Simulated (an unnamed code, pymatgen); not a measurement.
**Indexing a powder pattern**

A single-phase powder gives the lines below with X-rays of λ = 0.1173 Å. Its formula is ScSI. Its calculated density is 4.25 g/cm³.

Calculated pattern (pymatgen): kinematic powder X-ray diffraction, neutral independent atoms without anomalous dispersion, Lorentz-polarisation factor of an unpolarised beam without monochromator, isotropic B of 1.01 Å² (I), 1.12 Å² (Sc) and 1.29 Å² (S). Listed are the 25 strongest lines between 1° and 5°, the first 20.

2θ in degrees (relative intensity): 1.704 (18), 1.966 (33), 1.968 (49), 2.200 (71), 2.409 (5.9), 2.782 (100), 2.783 (61), 2.950 (12), 2.952 (14), 3.263 (5.6), 3.408 (28), 3.546 (4.0), 3.681 (3.2), 3.933 (5.3), 3.936 (21), 4.056 (18), 4.057 (5.6), 4.172 (1.4), 4.399 (21), 4.400 (13)

Q: What are the crystal system, the lattice parameters and the possible space groups?

A cell with tetragonal axes accounts for every line: 1/d² = (h² + k²)/a² + l²/c². Least squares over the listed lines gives 1/a² = 0.042859 and 1/c² = 0.021399 Å⁻².

```
2θ (°)  1/d² obs  hkl  1/d² calc
 1.704   0.06428  101    0.06426
 1.966   0.08556  002    0.08559
 1.968   0.08574  110    0.08572
 2.200   0.10714  111    0.10712
 2.409   0.12846  102    0.12845
 2.782   0.17131  112    0.17131
 2.783   0.17144  200    0.17143
 2.950   0.19262  003    0.19259
 2.952   0.19288  201    0.19283
 3.263   0.23565  211    0.23569
 3.408   0.25706  202    0.25703
 3.546   0.27829  113    0.27830
 3.681   0.29988  212    0.29989
 3.933   0.34232  004    0.34238
 3.936   0.34285  220    0.34287
 4.056   0.36406  203    0.36402
 4.057   0.36424  221    0.36427
 4.172   0.38517  104    0.38524
 4.399   0.42821  114    0.42810
 4.400   0.42840  222    0.42846
```

Cell: a = 4.830 Å, c = 6.836 Å; volume 159.5 Å³.

In the true structure no condition holds for general hkl: the lattice is primitive. Further conditions: hk0: h+k=2n (conditions on zones mark glide planes, those on rows screw axes). Absences alone leave P4/n and P4/nmm; intensities must choose among them.

Z = ρV/(1.6605 M) = 4.25 × 159.5/(1.6605 × 203.93) = 2.00, so Z = 2.

The structure behind the pattern is ScSI in P4/nmm (no. 129, origin choice 1):

```csv
site,atom,x,y,z
2a,I,0,0,0
2c,Sc,0,1/2,0.3258
2b,S,1/2,1/2,1/2
```

A made-up structure: cell and coordinates come from a PBE relaxation of a made-up starting structure.

What the underlying runs cost (ScSI), all on 4 threads of AMD EPYC 9B45 (Zen 5), shared host:

| program | run | level | atoms | k-mesh | cutoff | wall time |
| --- | --- | --- | --- | --- | --- | --- |
| pymatgen | X-ray powder pattern | – | – | – | – | 0.9 s |
| unnamed code | cell relaxation | PBE | 6 | 6×6×4 | 420 eV | 6.2 s |

[Logs are printed without paths, hosts, clocks, repeated set-up lines and the standing remarks that a program may print on its own settings, such as how far it seeks lower states.]

[A formula made up here can match a known compound.]
